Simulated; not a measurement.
# Ionisation potential and electron affinity of WSe2 (2H monolayer)

How far do hybrids and GW move each band edge of WSe2 (2H monolayer) on an absolute scale?

Calculated with an electronic-structure code; density functionals and G0W0, plane waves, PAW, Coulomb interaction cut off across the vacuum.

## 1. Starting point

The cell holds 3 atoms: 1 W and 2 Se. Its edges and angles: a = 3.285 Å, b = 3.285 Å, c = 29.900 Å, α = 90.0°, β = 90.0°, γ = 120.0°. Vacuum lies along c.

The structure was relaxed with PBE-D3(BJ). In the band run's own cell and settings the largest force is 0.12 eV/Å. The runs that relaxed it are not among those shown. Spin-orbit coupling is left out unless a step names it. The default PAW set here is soft_2. Its files were made with PBE. The Coulomb interaction is cut off across the vacuum.

## 2. PBE, 6×6×1 mesh

Levels along a band path, at the cheap level, show where the edges lie and whether the meshes to come will hold them.

This step: DFT, PBE, plane waves, PAW.

File input.yaml:

```yaml
crystal:
  lattice:
    - [3.2849898765, 0.0, 0.0]
    - [-1.6424949383, 2.8448846842, 0.0]
    - [0.0, 0.0, 29.9]
  atoms:
    - { symbol: W, position: [0.3333333333, 0.6666666667, 0.5] }
    - { symbol: Se, position: [0.6666666667, 0.3333333333, 0.5563492706] }
    - { symbol: Se, position: [0.6666666667, 0.3333333333, 0.4436507294] }
  periodic: [true, true, false]
kpoints:
  mp_grid: { grid: [6, 6, 1] }
  band_path:
    path:
      - [0, 0, 0]
      - [0.5, 0, 0]
      - [0.3333333333333, 0.3333333333333, 0]
      - [0, 0, 0]
    npoints: 10
hamiltonian:
  xc: pbe
scf:
  occupations: { method: fermi_dirac, width: 0.02 }
  n_extra_bands: 5
output:
  eigenvalues: true
  forces: true
  stress: true
  write_density: true
  write_potential: true
  elf: true
  volumetric_format: npy
```

Launch:

```console
$ dft run input.yaml --threads 3 --pin off --max-ram 92160MiB --backend cuda --events-out ev --progress --plain --runs-dir out --devices 1 --max-vram 13GiB  # rebuilt from the run's record
```

Numbers of over 12 decimals in the logs are rounded to 6 here.

The log of the run:

```text
scf.n_extra_bands = 5 over 23 filled bands (N_el = 46.0): the run solves 28 bands
GPUs: using 1 of 1 available (devices: 1).
Engine: dft, x86_64-unknown-linux-gnu
Pseudopotentials: kind: paw
Pseudopotential: W, paw, valence charge 14, recommended cutoff 420 eV (normal), W.paw
Pseudopotential: Se, paw, valence charge 16, recommended cutoff 420 eV (normal), Se.paw
Functional definition: PBE
  parameter kappa = 0.804
  parameter beta = 0.066725
  exchange = pbe_x(kappa = kappa, mu = beta*pi^2/3)
  correlation = pbe_c(beta = beta)
device memory: the entry about to start is reckoned to put 4.0 GiB on a device that reports 51.0 GiB free (of which the cap on the GPU budget leaves the run 13.0 GiB)
GPU FFT provider: cuFFT
GPU libraries: cuBLAS 13.8.2, cuFFT 12.4.0, cuSOLVER 12.3.4
Crystal: 3 atoms, lattice volume = 279.428 Å³
Basis set: ecut = 420 eV, 5547 PW (Γ), exchange–correlation on 48×48×400 points (8 copies of the dense FFT grid, shifted against one another)
Bands: 28, of which v1, the nominal top of the filled ones, is band 23 counted from 1 (22 counted from 0)
Symmetry: 12 space group operations
Space group: P-6m2 (ITA 187), of the structure as read, at distance tolerance 6.5e-5 Å
k-points: 7 of 36 (time reversal used)
Non-local potential: W, projectors of the file, l = 0: 3, l = 1: 2, l = 2: 2, l = 3: 1
Non-local potential: Se, projectors of the file, l = 0: 2, l = 1: 2, l = 2: 3, l = 3: 1
PAW form: soft (Blöchl's): semilocal exchange-correlation on the pseudo side does not see the compensation charge
PAW one-centre angular grid: W, 590 points (default); XC on 64 Gauss nodes
PAW one-centre angular grid: Se, 590 points (default); XC on 64 Gauss nodes
Initial density: superposition of atomic densities (neutral atoms: chi_scale 0, normalization atom), corrected by the library's trained network
Initial wavefunctions: pseudopotential atomic-orbital guess
GPU buffer pool allocated for 115200 grid points (all kernels)
GPU transforms: local potential and band sums: pruned to the plane-wave sphere, on 24×24×200
Functional: x = pbe(κ = 0.804, μ = 0.219515), c = pbe(β = 0.066725)
SCF iter   1: F=—  HF=-21324.640001 eV  |F-HF|=—  |Δ(HF+E_count)|=         —  Δρ=2.20e-3  dr2=5.12e-3  ethr=1.77e-3  ⟨swp⟩=14.6  Hψ=1339  notcnv=0
preconditioner: auto → Resta (q_TF=auto, 2.020 Å⁻¹)  ε∞=2.1  [insulator: Δε(μ)=1.665 eV  Ē_g=8.800 eV  σ=0.020 eV  W_gap=1.00  n_scr=18 (ndim 8)  ℏωp=9.4 eV  f_vac=0.762  D(μ)=0.00/eV (n_scr^D=0)  ε∞_Penn≈2.1  vacuum switching on, ρ_ref=5.6e-3 e/Å³]
SCF iter   2: F=—  HF=-21324.643708 eV  |F-HF|=—  |Δ(HF+E_count)|=   3.71e-3  Δρ=1.26e-3  dr2=2.56e-3  ethr=1.11e-5  ⟨swp⟩=4.0  Hψ=592  notcnv=0  defer=7
SCF iter   3: F=—  HF=-21324.645803 eV  |F-HF|=—  |Δ(HF+E_count)|=   2.10e-3  Δρ=7.36e-4  dr2=2.83e-3  ethr=5.56e-6  ⟨swp⟩=3.0  Hψ=320  notcnv=0  defer=7
SCF iter   4: F=—  HF=-21324.646016 eV  |F-HF|=—  |Δ(HF+E_count)|=   2.13e-4  Δρ=1.01e-4  dr2=2.07e-5  ethr=5.56e-6  ⟨swp⟩=3.0  Hψ=313  notcnv=0  defer=7
SCF iter   5: F=—  HF=-21324.646081 eV  |F-HF|=—  |Δ(HF+E_count)|=   6.49e-5  Δρ=3.83e-5  dr2=2.23e-6  ethr=4.50e-8  ⟨swp⟩=4.1  Hψ=454  notcnv=0  defer=7
SCF iter   6: F=—  HF=-21324.646083 eV  |F-HF|=—  |Δ(HF+E_count)|=   2.23e-6  Δρ=8.72e-6  dr2=2.39e-7  ethr=4.84e-9  ⟨swp⟩=3.1  Hψ=372  notcnv=0  defer=7
SCF iter   7: F=-21324.646084 eV  HF=-21324.646083 eV  |F-HF|=1.15e-7  |Δ(HF+E_count)|=   4.06e-8  Δρ=1.89e-6  dr2=1.18e-8  ethr=2.17e-10  ⟨swp⟩=25.7  Hψ=2097  notcnv=0
SCF 1 converged in 7 iterations: F = -21324.646084 eV  dr2 = 1.18e-8
[...]
device memory: the entry about to start is reckoned to put 2.4 GiB on a device that reports 51.7 GiB free (of which the cap on the GPU budget leaves the run 13.0 GiB)
NSCF: frozen V_eff on 31 k-points, pencils in batches of 32, up to order 124
WARN: The input density's exchange-correlation potential varies sharply where the density is thin. Do not read a vacuum level from v_tot or v_xc, or from such a field of the output density. On a cell that repeats whose density bears no net charge and no dipole along the vacuum's axis use v_es (v_loc + v_h of the components); under efield.dipole_correction with no amplitude use v_es + v_field, which holds any external [...]
SCF converged after 7 iterations
Free energy (F): -21324.646084 eV
Harris-Foulkes:  -21324.646083 eV  (|F-HF|=1.15e-7)
Internal energy: -21324.646084 eV  (E = F + TS)
E sigma→0 (E₀):  -21324.646084 eV
Fermi energy:    -4.240417 eV
--- Per-component energies (eV) ---
  E_band       = -1655.342795
  E_kinetic    = 689.006562
  E_local      = -123369.815235  (includes V_loc(G=0)·N_el)
  E_nonlocal   = -1189.944079
  E_hartree    = 61169.844149
  E_xc         = -476.194098
  E_vxc        = -436.296128  (∫ρ·V_xc dr)
  E_paw        = -12385.552604  (= ΣΔE_a)
  E_vpaw       = 312.043740  (= ΣTr[D̂ρ^β])
  E_aug_tail   = -0.001255  (compensation charges beyond the density's cutoff)
  E_ewald      = 54238.010476
  E_smearing   = -0.000000  (= −TS)
  E_closure    = 0.000000  (closes the sum)
  Σ components = -21324.646084   (vs F -21324.646084, Δ=0.00e0)
--- Forces (eV/Å), atoms counted from 1 ---
  atom   1  W      0.00000000    -0.00000000     0.00000000
  atom   2  Se    -0.00000000     0.00000000     0.11559628
  atom   3  Se    -0.00000000     0.00000000    -0.11559628
  max |Σ_I F_I| component: 2.78e-17 eV/Å
--- 2D stress c σ (N/m, compression-positive) ---
        1.826089      -0.000000       0.000000
       -0.000000       1.826089       0.000000
        0.000000       0.000000       0.000000
  P = ½ c Tr σ = 1.8261 N/m
--- Band table (eV; the first three rows and the last of 7) ---
  k-point 0: bands = [... 19 lower, -7.3198, -6.2213, -6.2213, -5.4838, -2.0622, -2.0622, -1.9105, -1.9105, ... 1 higher]
  k-point 1: bands = [... 19 lower, -6.9656, -6.8191, -6.3926, -5.6639, -2.9765, -2.5018, -2.3523, -1.4806, ... 1 higher]
  k-point 2: bands = [... 19 lower, -7.6751, -7.0680, -6.3146, -6.2185, -2.9280, -2.7280, -1.8169, -0.8188, ... 1 higher]
  k-point 6: bands = [... 19 lower, -8.7992, -8.3888, -7.4604, -5.0542, -3.3807, -2.2803, -1.5277, -0.0532, ... 1 higher]
```

The job ended after 8.4 s (1 × NVIDIA H100 80GB HBM3 (shared by 6 runs) with 3 threads of AMD EPYC 7R13 (Zen 3), shared host; peak memory 1 GiB).

Numbers from this step:

```yaml
filled_bands: 23
gap: 1.652 eV
valence_top_at: K
conduction_bottom_at: k = (0.167, 0.167, 0.000)
least_direct_gap: 1.673 eV
cell_height: 29.9 Å
thickness_between_outer_atoms: 3.370 Å
ionisation_potential_top_face: 5.054 eV
electron_affinity_top_face: 3.402 eV
```

The gap is indirect, with the least direct gap 0.02 eV higher.

Planar mean of the electrostatic potential energy against height above the sheet's middle:

height above the sheet's middle (Å), planar mean of the electrostatic potential energy (eV) and a bar from the least value:
```
     -5.5        0.0 ##############################
     -5.0        0.0 ##############################
     -4.5        0.0 ##############################
     -4.0       -0.1 ##############################
     -3.5       -0.2 ##############################
     -3.0       -1.1 #############################
     -2.5       -5.0 #######################
     -2.0       -9.3 #################
     -1.5      -10.1 ################
     -1.0      -10.8 ###############
     -0.5      -15.9 ########
      0.0      -21.3 
      0.5      -15.9 ########
      1.0      -10.8 ###############
      1.5      -10.1 ################
      2.0       -9.3 #################
      2.5       -5.0 #######################
      3.0       -1.1 #############################
      3.5       -0.2 ##############################
      4.0       -0.1 ##############################
      4.5        0.0 ##############################
      5.0        0.0 ##############################
      5.5        0.0 ##############################
```

## 3. HSE06, 6×6×1 mesh

HSE06 mixes in a quarter of exact exchange at short range. Exchange couples all pairs of k points, which makes a full band path dear, so levels are read on the mesh and at chosen points.

This step: DFT, HSE06, plane waves, PAW.

File input.yaml:

```yaml
crystal:
  lattice:
    - [3.2849898765, 0.0, 0.0]
    - [-1.6424949383, 2.8448846842, 0.0]
    - [0.0, 0.0, 29.9]
  atoms:
    - { symbol: W, position: [0.3333333333, 0.6666666667, 0.5] }
    - { symbol: Se, position: [0.6666666667, 0.3333333333, 0.5563492706] }
    - { symbol: Se, position: [0.6666666667, 0.3333333333, 0.4436507294] }
  periodic: [true, true, false]
kpoints:
  mp_grid: { grid: [6, 6, 1] }
  band_path:
    path:
      - [0.0, 0.0, 0.0]
      - [0.5, 0.0, 0.0]
      - [0.3333333333, 0.3333333333, 0.0]
      - [0.1666666667, 0.1666666667, 0.0]
    npoints: 1
hamiltonian:
  xc: hse06
scf:
  occupations: { method: fixed }
  n_extra_bands: 5
output:
  eigenvalues: true
```

The log of the run:

```text
[...]
GPUs: using 1 of 1 available (devices: 1).
[...]
davidson cushion auto → on  (no smearing: the cushion is to keep the highest requested band from converging to the state above it; pin scf.eigensolver.cushion to override)
[...]
GPU FFT provider: cuFFT
GPU libraries: cuBLAS 13.8.2, cuFFT 12.4.0, cuSOLVER 12.3.4
Crystal: 3 atoms, lattice volume = 279.428 Å³
Basis set: ecut = 420 eV, 5547 PW (Γ)
Bands: 28, of which v1, the nominal top of the filled ones, is band 23 counted from 1 (22 counted from 0)
[... 1 set-up line left out ...]
[...]
k-points: 7 of 36 (time reversal used)
[...]
GPU buffer pool allocated for 115200 grid points (all kernels)
[...]
SCF iter   1: F=—  HF=-21324.642573 eV  |F-HF|=—  |Δ(HF+E_count)|=         —  Δρ=2.98e-3  dr2=2.38e-2  ethr=1.77e-3  ⟨swp⟩=11.7  Hψ=892  notcnv=0
[...]
NSCF: frozen V_eff on 4 k-points
hybrid SCF converged: 2 outer / 10 inner (+4 warm-up), last move |dexx| = 5.50e-7 eV, tail = 1.94e-7 eV
Stability not checked: this state was not tested for a lower state beside it, because the functional holds exact exchange (a hybrid, or Hartree-Fock), whose exchange loop this test does not read (fock_operator; see scf.lower_state_search)
Free energy (F): -21328.610762 eV
Frozen-core exchange: fock
[...]
Internal energy: -21328.610762 eV  (E = F + TS)
E sigma→0 (E₀):  -21328.610762 eV
Fermi energy:    -5.439927 eV
[...]
--- Band table (eV; the first three rows and the last of 7) ---
  k-point 0: bands = [... 19 lower, -8.0411, -6.7713, -6.7713, -5.9246, -1.7852, -1.7852, -1.6377, -1.6377, ... 1 higher]
  k-point 1: bands = [... 19 lower, -7.6681, -7.4444, -7.0254, -6.1486, -2.7792, -2.2269, -2.1310, -1.1313, ... 1 higher]
  k-point 2: bands = [... 19 lower, -8.4187, -7.7798, -6.8878, -6.8385, -2.7341, -2.5221, -1.4848, -0.3884, ... 1 higher]
  k-point 6: bands = [... 19 lower, -9.7022, -9.2370, -8.2255, -5.4399, -3.2873, -1.9952, -1.1742, 0.4984, ... 1 higher]
  the weakly bound empty levels are not read free of the cell's end (exact_exchange)
```

It took 21 s on 1 × NVIDIA H100 80GB HBM3 (shared by 6 runs) with 3 threads; peak memory 1.4 GiB; 27 s of CPU time.

This step gave:

| Property | Result |
| --- | --- |
| gap | 2.153 eV |
| valence top at | K |
| conduction bottom at | K |
| least direct gap | 2.153 eV |
| cell height | 29.9 Å |
| thickness between outer atoms | 3.370 Å |
| ionisation potential (top face) | 5.440 eV |
| electron affinity (top face) | 3.287 eV |
| exact-exchange fraction | 0.25 |

The gap stands +0.50 eV against PBE, and the conduction bottom moves to (0.333, 0.333, 0.000).

## 4. G0W0@PBE, 247 bands, 9×9×1 mesh

Now the one-shot GW correction: screening in the RPA, then the self-energy of the levels asked for.

This step: G0W0 on PBE, plane waves, PAW.

File input.yaml:

```yaml
crystal:
  lattice:
    - [3.2849898765, 0.0, 0.0]
    - [-1.6424949383, 2.8448846842, 0.0]
    - [0.0, 0.0, 29.9]
  atoms:
    - { symbol: W, position: [0.3333333333, 0.6666666667, 0.5] }
    - { symbol: Se, position: [0.6666666667, 0.3333333333, 0.5563492706] }
    - { symbol: Se, position: [0.6666666667, 0.3333333333, 0.4436507294] }
  periodic: [true, true, false]
kpoints:
  mp_grid: { grid: [9, 9, 1] }
hamiltonian:
  xc: pbe
scf:
  occupations: { method: fixed }
gw:
  n_empty_bands: 224
  ecut_chi: 50
  qp_bands: [v2, c2]
  qp_kpoints: band_edges
  screening: { model: contour_deformation }
```

The log of the run:

```text
GPUs: using 1 of 1 available (devices: 1).
[...]
GPU FFT provider: cuFFT
GPU libraries: cuBLAS 13.8.2, cuFFT 12.4.0, cuSOLVER 12.3.4
Crystal: 3 atoms, lattice volume = 279.428 Å³
Basis set: ecut = 420 eV, 5547 PW (Γ)
Bands: 28, of which v1, the nominal top of the filled ones, is band 23 counted from 1 (22 counted from 0)
[... 1 set-up line left out ...]
[...]
k-points: 12 of 81 (time reversal used)
[...]
1    25     -2.4154   -13.6855    -3.5706   -18.0416  0.7459    -1.6112    -1.6300  root
[...]
11    22     -7.4622   -19.4221     2.6117   -16.5747  0.7114    -7.7000    -7.6978  root
    11    23     -5.0573   -18.3851     0.5647   -17.8093  0.7386    -5.0684    -5.0684  root
    11    24     -3.3827   -15.6737    -3.3015   -19.7313  0.7360    -2.6117    -2.6267  root
    11    25     -2.2822   -12.5600    -3.7930   -17.0575  0.7423    -1.5621    -1.5777  root
[key lines of the parts left out:]
SCF converged after 6 iterations
Free energy (F): -21324.648504 eV
Fermi energy:    -5.057311 eV
```

Run time: 28 s. Hardware: 1 × NVIDIA H100 80GB HBM3 (shared by 6 runs) with 3 threads; peak memory 1.5 GiB; 36 s of CPU time.

This step gave:

- bands summed: 247
- plane waves in the screening matrix: 197
- G0W0 gap on the mesh: 2.383 eV
- k of the valence top: 0.3333, 0.3333, 0
- k of the conduction bottom: 0.1111, 0.2222, 0
- starting gap on the mesh: 1.675 eV
- least direct G0W0 gap on the computed points: 2.442 eV

The gap on the mesh goes from 1.67 eV to 2.38 eV, a correction of +0.71 eV, though a band edge has moved to another state. The start differs from the 1.65 eV found before because this mesh misses an edge.

## 5. G0W0@PBE, 564 bands, 9×9×1 mesh

Another rung: the empty bands reach about as high as the screening cutoff, so the two stay in balance.

input.yaml, as its differences from that of step 4:

```diff
@@ -16,5 +16,6 @@
   occupations: { method: fixed }
+  convergence: { dr2_threshold: 1.0e-10 }
 gw:
-  n_empty_bands: 224
-  ecut_chi: 50
+  n_empty_bands: 541
+  ecut_chi: 90.0
   qp_bands: [v2, c2]
```

The log of the run:

```text
GPUs: using 1 of 1 available (devices: 1).
[...]
GPU FFT provider: cuFFT
GPU libraries: cuBLAS 13.8.2, cuFFT 12.4.0, cuSOLVER 12.3.4
Crystal: 3 atoms, lattice volume = 279.428 Å³
Basis set: ecut = 420 eV, 5547 PW (Γ)
Bands: 28, of which v1, the nominal top of the filled ones, is band 23 counted from 1 (22 counted from 0)
[... 1 set-up line left out ...]
[...]
k-points: 12 of 81 (time reversal used)
[...]
1    25     -2.4149   -13.6856    -3.8468   -18.0416  0.7415    -1.8985    -1.9057  root
[...]
11    22     -7.4616   -19.4221     2.3215   -16.5748  0.7089    -7.9993    -7.9874  root
    11    23     -5.0567   -18.3850     0.2871   -17.8093  0.7339    -5.3470    -5.3454  root
    11    24     -3.3821   -15.6738    -3.5913   -19.7313  0.7296    -2.9108    -2.9159  root
    11    25     -2.2818   -12.5600    -4.0194   -17.0574  0.7386    -1.7971    -1.8038  root
[key lines of the parts left out:]
SCF converged after 9 iterations
Free energy (F): -21324.648504 eV
Fermi energy:    -5.056722 eV
```

Wall time 1.9 min (1 × NVIDIA H100 80GB HBM3 (shared by 6 runs) with 3 threads); peak memory 2.5 GiB.

This step gave:

```yaml
bands_summed: 564
plane_waves_in_the_screening_matrix: 581
g0w0_gap_on_the_mesh: 2.411 eV
k_of_the_valence_top: 0.3333, 0.3333, 0
k_of_the_conduction_bottom: 0.1111, 0.2222, 0
starting_gap_on_the_mesh: 1.675 eV
least_direct_g0w0_gap_on_the_computed_points: 2.429 eV
```

Against the run with 9×9×1 mesh, 224 empty bands, screening to 50 eV, the gap moves by +0.03 eV.

## 6. Edges on one scale

Energies in eV below the vacuum level of the top face. Times are wall times on 1 × NVIDIA H100 80GB HBM3 (shared by 6 runs) with 3 threads of AMD EPYC 7R13 (Zen 3), shared host, good to a factor of about two.

| level | mesh | ionisation potential | electron affinity | difference | time |
| --- | --- | --- | --- | --- | --- |
| PBE | 6×6×1 | 5.05 | 3.40 | 1.65 | 8.4 s |
| HSE06 | 6×6×1 | 5.44 | 3.29 | 2.15 | 21 s |
| G0W0@PBE, 247 bands | 9×9×1 | 5.07 | 2.69 | 2.38 | 28 s |
| G0W0@PBE, 564 bands | 9×9×1 | 5.35 | 2.93 | 2.41 | 1.9 min |

## 7. Outcome

* PBE: IP 5.05 eV, EA 3.40 eV
* HSE06: IP 5.44 eV, EA 3.29 eV
* G0W0@PBE, 564 bands (short of the band limit): IP 5.35 eV, EA 2.93 eV
* estimated G0W0 limit: IP 5.56 eV, EA 3.13 eV
* known limits: not at the basis limit; coarse mesh for a sheet; no spin-orbit coupling

In words: From 247 to 564 bands the ionisation potential grows by +0.28 eV while the gap changes by +0.03 eV. A line in one over the bands estimates limits of 5.56 eV and 3.13 eV. Absolute G0W0 levels, the valence edge above all, usually converge more slowly with bands than the gap, and all values hold for this one mesh. The mesh in the plane is coarse for a sheet; gap and any exciton binding can still move on denser ones. The many-body steps are scalar-relativistic: spin-orbit coupling is not in them.

[Paths, hosts, dates, memory and timing lines, banners, echoed tables and standing remarks are left out of the program output.]

[Logs are printed without paths, hosts, clocks, repeated set-up lines and the standing remarks that a program may print on its own settings, such as how far it seeks lower states.]

[Runs of the session that timed out or met a known fault of the program may be left out.]

[Cells called generated may have been cut or substituted from an entry of the Crystallography Open Database or the Materials Project.]

[Hosts, paths, dates, database ids (printed as entryN), source tags and the programs' standing remarks are cut or masked in the printed files.]
